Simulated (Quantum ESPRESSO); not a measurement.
# 1T-SnS2, 2 layers, AA stacking: a series in biaxial strain, part 2 of 7

What law, if any, do the results for 1T-SnS2, 2 layers, AA stacking follow against biaxial strain?

Quantum ESPRESSO 7.5; plane-wave DFT, PBE, GBRV ultrasoft pseudopotentials.

So far. Step 2 (Variable-cell relaxation of the reference):  The last row is no step: it is a fresh SCF in the final cell with a new plane-wave basis, +22 meV from the row before, a sign that the cell is biased by the basis (Pulay stress).

## Step 3: Relaxing the ions, -4 %

Level of this step: plane-wave DFT, PBE-D3(BJ), GBRV ultrasoft pseudopotentials (Quantum ESPRESSO).

m0.relax.in

```
&control
  prefix = 'm0.relax'
  outdir = './out'
  pseudo_dir = './pseudo'
  nstep = 40
  forc_conv_thr = 0.0003
  calculation = 'relax'
  tstress = .true.
/
&system
  ibrav = 0
  nat = 6
  ntyp = 2
  ecutwfc = 50
  ecutrho = 250
  vdw_corr = 'grimme-d3'
  dftd3_version = 4
  occupations = 'smearing'
  smearing = 'fd'
  degauss = 0.002
/
&electrons
  conv_thr = 1e-09
  mixing_beta = 0.4
  electron_maxstep = 120
  mixing_mode = 'plain'
/
&ions
/
ATOMIC_SPECIES
  S   32.0600  s_pbe_v1.4.uspp.F.UPF
  Sn  118.7100  sn_pbe_v1.4.uspp.F.UPF
CELL_PARAMETERS angstrom
  3.50222923104000 0.00000000000000 0.00000000000000
  -1.75111461504000 3.03301948320000 0.00000000000000
  0.00000000000000 0.00000000000000 21.83033368500000
ATOMIC_POSITIONS crystal
  S   0.666666666700 0.333333333300 0.296973409800
  Sn  0.000000000000 0.000000000000 0.365203744000
  S   0.333333333300 0.666666666700 0.433327307300
  S   0.666666666700 0.333333333300 0.566672692700
  Sn  0.000000000000 0.000000000000 0.634796256000
  S   0.333333333300 0.666666666700 0.703026590200
K_POINTS automatic
  12 12 1 0 0 0
```

Started as:

```console
$ OMP_NUM_THREADS=1 mpirun -n 4 pw.x -nk 4 -in m0.relax.in > m0.relax.out
```

What it wrote:

```text
[banner, memory and clock lines left out]
Program PWSCF v.7.5 starts
[citation notice left out]

[...]
Message from routine setup:
[...]
bravais-lattice index     =            0
     lattice parameter (alat)  =       6.6183  a.u.
     unit-cell volume          =    1564.8645 (a.u.)^3
     number of atoms/cell      =            6
     number of atomic types    =            2
     number of electrons       =        52.00
     number of Kohn-Sham states=           31
     kinetic-energy cutoff     =      50.0000  Ry
     charge density cutoff     =     250.0000  Ry
     scf convergence threshold =      1.0E-09
     mixing beta               =       0.4000
     number of iterations used =            8  plain     mixing
     energy convergence thresh.=      1.0E-04
     force convergence thresh. =      3.0E-04
     Exchange-correlation=  SLA  PW   PBX  PBC
                           (   1   4   3   4   0   0   0)
     nstep                     =           40

[...]
PseudoPot. # 1 for S  read from file:
     ./pseudo/s_pbe_v1.4.uspp.F.UPF
     Pseudo is Ultrasoft + core correction, Zval =  6.0
     Generated by new atomic code, or converted to UPF format
     Using radial grid of  907 points,  6 beta functions with:
                l(1) =   0
                l(2) =   0
                l(3) =   1
                l(4) =   1
                l(5) =   2
                l(6) =   2
     Q(r) pseudized with  8 coefficients,  rinner =    1.300   1.300   1.300
                                                       1.300   1.300

     PseudoPot. # 2 for Sn read from file:
     ./pseudo/sn_pbe_v1.4.uspp.F.UPF
     Pseudo is Ultrasoft + core correction, Zval = 14.0
     Generated by new atomic code, or converted to UPF format
     Using radial grid of  891 points,  6 beta functions with:
                l(1) =   0
                l(2) =   0
                l(3) =   1
                l(4) =   1
                l(5) =   2
                l(6) =   2
     Q(r) pseudized with  8 coefficients,  rinner =    1.350   1.350   1.350
                                                       1.350   1.350

     atomic species   valence    mass     pseudopotential
     S                 6.00    32.06000     S ( 1.00)
     Sn               14.00   118.71000     Sn( 1.00)

     12 Sym. Ops., with inversion, found

[...]
number of k points=    19  Fermi-Dirac smearing, width (Ry)=  0.0020
[...]
Dense  grid:   104343 G-vectors     FFT dimensions: (  36,  36, 216)

     Smooth grid:    74603 G-vectors     FFT dimensions: (  30,  30, 192)

     Check: negative core charge=   -0.000002

     Initial potential from superposition of free atoms

     starting charge      49.9998, renormalised to      52.0000

     negative rho (up, down):  1.292E-04 0.000E+00
     Starting wfcs are   34 randomized atomic wfcs

     per-process dynamical memory:   107.3 Mb

     Self-consistent Calculation

     iteration #  1     ecut=    50.00 Ry     beta= 0.40
     Davidson diagonalization with overlap
     ethr =  1.00E-02,  avg # of iterations =  3.0

     negative rho (up, down):  4.467E-05 0.000E+00

     total energy              =    -414.93313283 Ry
     estimated scf accuracy    <       1.01985382 Ry

     iteration #  2     ecut=    50.00 Ry     beta= 0.40
[...]
negative rho (up, down):  9.775E-05 0.000E+00

[...]
total energy              =    -415.11049694 Ry
     estimated scf accuracy    <       0.15038835 Ry

     iteration #  3     ecut=    50.00 Ry     beta= 0.40
[...]
negative rho (up, down):  1.558E-04 0.000E+00

[...]
total energy              =    -415.13222393 Ry
     estimated scf accuracy    <       0.01582209 Ry

     iteration #  4     ecut=    50.00 Ry     beta= 0.40
[...]
c_bands:  1 eigenvalues not converged
[...]
negative rho (up, down):  1.780E-04 0.000E+00

[...]
total energy              =    -415.13409582 Ry
     estimated scf accuracy    <       0.00857338 Ry

     iteration #  5     ecut=    50.00 Ry     beta= 0.40
[...]
negative rho (up, down):  2.161E-04 0.000E+00

[...]
total energy              =    -415.13468291 Ry
     estimated scf accuracy    <       0.00509918 Ry

     iteration #  6     ecut=    50.00 Ry     beta= 0.40
[...]
negative rho (up, down):  2.273E-04 0.000E+00

[...]
total energy              =    -415.13504566 Ry
     estimated scf accuracy    <       0.00114243 Ry

[...]
iteration # 11     ecut=    50.00 Ry     beta= 0.40
[...]
negative rho (up, down):  2.366E-04 0.000E+00

[...]
total energy              =    -415.13531241 Ry
     estimated scf accuracy    <       0.00000029 Ry

     iteration # 12     ecut=    50.00 Ry     beta= 0.40
[...]
negative rho (up, down):  2.368E-04 0.000E+00

[...]
total energy              =    -415.13531250 Ry
     estimated scf accuracy    <       0.00000002 Ry

     iteration # 13     ecut=    50.00 Ry     beta= 0.40
[...]
negative rho (up, down):  2.370E-04 0.000E+00

[...]
total energy              =    -415.13531252 Ry
     estimated scf accuracy    <          1.3E-09 Ry

     iteration # 14     ecut=    50.00 Ry     beta= 0.40
[...]
negative rho (up, down):  2.371E-04 0.000E+00

[...]
End of self-consistent calculation

          k = 0.0000 0.0000 0.0000 (  9411 PWs)   bands (ev):

   -19.8763 -19.8763 -19.8759 -19.8759 -19.8055 -19.8047 -19.7670 -19.7670
   -19.7665 -19.7665 -13.2210 -13.1309 -11.3077 -11.1094  -4.6450  -3.9922
    -0.7578   0.2894   0.6238   0.6238   0.6759   0.6759   1.0480   1.0480
     1.1130   1.1130   3.9749   4.6208   5.2547   5.3102   6.8199

          k = 0.0000 0.0962 0.0000 (  9383 PWs)   bands (ev):

   -19.8818 -19.8816 -19.8691 -19.8690 -19.8003 -19.7997 -19.7722 -19.7721
   -19.7671 -19.7669 -13.1316 -13.0418 -11.2318 -11.0361  -4.6123  -4.0008
    -0.7377  -0.0311   0.0043   0.3623   0.3733   0.4383   0.7063   0.7514
     1.0901   1.1685   4.3409   4.7490   5.6991   5.7591   6.6550

[...]
the Fermi energy is     2.0931 ev

!    total energy              =    -415.13531252 Ry
     estimated scf accuracy    <          2.4E-10 Ry
     smearing contrib. (-TS)   =      -0.00000000 Ry
     internal energy E=F+TS    =    -415.13531252 Ry

     The total energy is F=E-TS. E is the sum of the following terms:
     one-electron contribution =   -1705.18106856 Ry
     hartree contribution      =     872.37854952 Ry
     xc contribution           =    -120.25758179 Ry
     ewald contribution        =     538.05448394 Ry
     DFT-D3 Dispersion         =      -0.12969563 Ry

     convergence has been achieved in  14 iterations

     negative rho (up, down):  2.371E-04 0.000E+00

     Forces acting on atoms (cartesian axes, Ry/au):

     atom    1 type  1   force =    -0.00000000   -0.00000000   -0.02546039
     atom    2 type  2   force =     0.00000000    0.00000000   -0.00036180
     atom    3 type  1   force =    -0.00000000   -0.00000000    0.02432424
     atom    4 type  1   force =     0.00000000   -0.00000000   -0.02432424
     atom    5 type  2   force =     0.00000000    0.00000000    0.00036180
     atom    6 type  1   force =     0.00000000    0.00000000    0.02546039

     Total force =     0.049800     Total SCF correction =     0.000048

     Computing stress (Cartesian axis) and pressure

     negative rho (up, down):  2.371E-04 0.000E+00
          total   stress  (Ry/bohr**3)                   (kbar)     P=       42.29
   0.00035548  -0.00000000   0.00000000           52.29       -0.00        0.00
  -0.00000000   0.00035548   0.00000000           -0.00       52.29        0.00
   0.00000000   0.00000000   0.00015148            0.00        0.00       22.28

     BFGS Geometry Optimization
     Energy error            =      2.5E-03 Ry
     Gradient error          =      2.5E-02 Ry/Bohr

     number of scf cycles    =   1
     number of bfgs steps    =   0

     energy             new  =    -415.1353125171 Ry

     new trust radius        =       0.0254603900 bohr
     new conv_thr            =       0.0000000010 Ry

ATOMIC_POSITIONS (crystal)
S                0.6666666667        0.3333333333        0.2963562384
Sn               0.0000000000        0.0000000000        0.3651949738
S                0.3333333333        0.6666666667        0.4339169379
S                0.6666666667        0.3333333333        0.5660830621
Sn               0.0000000000        0.0000000000        0.6348050262
S                0.3333333333        0.6666666667        0.7036437616

[...]
NEW-OLD atomic charge density approx. for the potential

     Check: negative core charge=   -0.000002

     negative rho (up, down):  2.355E-04 0.000E+00

     per-process dynamical memory:   111.8 Mb

[...]
!    total energy              =    -415.13744105 Ry
[...]
Total force =     0.035734     Total SCF correction =     0.000014
[...]
number of bfgs steps    =   1
[...]
energy             new  =    -415.1374410527 Ry
[...]
new trust radius        =       0.0280064290 bohr
[...]
!    total energy              =    -415.13896931 Ry
[...]
Total force =     0.020821     Total SCF correction =     0.000024
[...]
number of bfgs steps    =   2
[...]
energy             new  =    -415.1389693059 Ry
[...]
new trust radius        =       0.0399455654 bohr
[...]
!    total energy              =    -415.13977640 Ry
[...]
Total force =     0.002382     Total SCF correction =     0.000019
[...]
number of bfgs steps    =   3
[...]
energy             new  =    -415.1397764037 Ry
[...]
new trust radius        =       0.0022814070 bohr
[...]
!    total energy              =    -415.13978276 Ry
[...]
Total force =     0.002338     Total SCF correction =     0.000031
[...]
number of bfgs steps    =   4
[...]
energy             new  =    -415.1397827551 Ry
[...]
new trust radius        =       0.0025095477 bohr
[...]
!    total energy              =    -415.13979120 Ry
[...]
Total force =     0.002388     Total SCF correction =     0.000015
[...]
number of bfgs steps    =   5
[...]
energy             new  =    -415.1397912033 Ry
[...]
new trust radius        =       0.0037643216 bohr
[...]
!    total energy              =    -415.13990857 Ry
[...]
Total force =     0.003383     Total SCF correction =     0.000006
[...]
number of bfgs steps    =   9
[...]
energy             new  =    -415.1399085742 Ry
[...]
new trust radius        =       0.0190568781 bohr
[...]
Self-consistent Calculation

     iteration #  1     ecut=    50.00 Ry     beta= 0.40
     Davidson diagonalization with overlap
     ethr =  1.00E-06,  avg # of iterations =  8.3

     negative rho (up, down):  2.211E-04 0.000E+00

     total energy              =    -415.13894407 Ry
     estimated scf accuracy    <       0.00204911 Ry

[...]
iteration # 14     ecut=    50.00 Ry     beta= 0.40
[...]
negative rho (up, down):  2.221E-04 0.000E+00

[...]
End of self-consistent calculation

          k = 0.0000 0.0000 0.0000 (  9411 PWs)   bands (ev):

   -19.8427 -19.8427 -19.8423 -19.8423 -19.7713 -19.7706 -19.7345 -19.7345
   -19.7341 -19.7341 -12.9893 -12.8850 -11.2494 -11.0327  -4.7930  -4.1344
    -0.8721   0.1994   0.7894   0.7894   0.8531   0.8531   1.1802   1.1802
     1.2528   1.2528   3.8238   4.5448   5.4198   5.4590   6.9178

          k = 0.0000 0.0962 0.0000 (  9383 PWs)   bands (ev):

   -19.8471 -19.8469 -19.8354 -19.8352 -19.7664 -19.7659 -19.7400 -19.7399
   -19.7350 -19.7348 -12.9011 -12.7970 -11.1750 -10.9612  -4.7551  -4.1359
    -0.8385   0.0547   0.1730   0.3919   0.5573   0.6339   0.8330   0.8647
     1.2034   1.2917   4.1835   4.6584   5.8440   5.8998   6.7029

[...]
-19.6924 -19.6923 -10.9
```

It took 13 min on 4 MPI ranks of Arm Neoverse V1, shared host; peak memory 0.93 GiB.

The steps of the relaxation:

| step | energy less that of the first step (eV) | largest force (eV/Å) |
| --- | --- | --- |
| 1 | 0.0000 | 0.6546 |
| 2 | -0.0290 | 0.4755 |
| 3 | -0.0498 | 0.2861 |
| 4 | -0.0607 | 0.0301 |
| 5 | -0.0608 | 0.0261 |
| 6 | -0.0609 | 0.0324 |
| 7 | -0.0611 | 0.0385 |
| 8 | -0.0614 | 0.0450 |
| 9 | -0.0619 | 0.0516 |
| 10 | -0.0625 | 0.0582 |
| 11 | -0.0634 | 0.0637 |
| 12 | -0.0646 | 0.0665 |
| 13 | -0.0658 | 0.0624 |
| 14 | -0.0664 | 0.0454 |
| 15 | -0.0666 | 0.0285 |
| 16 | -0.0667 | 0.0069 |

The atoms that moved most (Å):

| atom | dx | dy | dz | length |
| --- | --- | --- | --- | --- |
| S6 | 0.000 | 0.000 | 0.143 | 0.143 |
| S1 | 0.000 | 0.000 | -0.143 | 0.143 |
| Sn2 | 0.000 | 0.000 | -0.092 | 0.092 |
| Sn5 | 0.000 | 0.000 | 0.092 | 0.092 |
| S4 | 0.000 | 0.000 | 0.041 | 0.041 |
| S3 | 0.000 | 0.000 | -0.041 | 0.041 |

The relaxed structure:

```xyz
6
Lattice="3.5022 0.0000 0.0000 -1.7511 3.0330 0.0000 0.0000 0.0000 21.8303" Properties=species:S:1:pos:R:3
S     1.7511    1.0110    6.3403
Sn    0.0000    0.0000    7.8801
S     0.0000    2.0220    9.4185
S     1.7511    1.0110   12.4118
Sn    0.0000    0.0000   13.9502
S     0.0000    2.0220   15.4900
```

The relaxation lowers the energy by 11 meV an atom.

Read from the output:

- free energy: -5648.2703 eV
- Fermi energy: 1.898 eV

[end of part 2 of 7]

[Logs are printed without paths, hosts, clocks, repeated set-up lines and the standing remarks that a program may print on its own settings, such as how far it seeks lower states.]

[Hosts, paths, dates, database ids (printed as entryN), source tags and the programs' standing remarks are cut or masked in the printed files.]

[Maps of the electrostatic potential energy from the unnamed code leave out the sawtooth potential of an applied field or a dipole correction, so their vacuum need not be flat; planar profiles and work functions include it.]
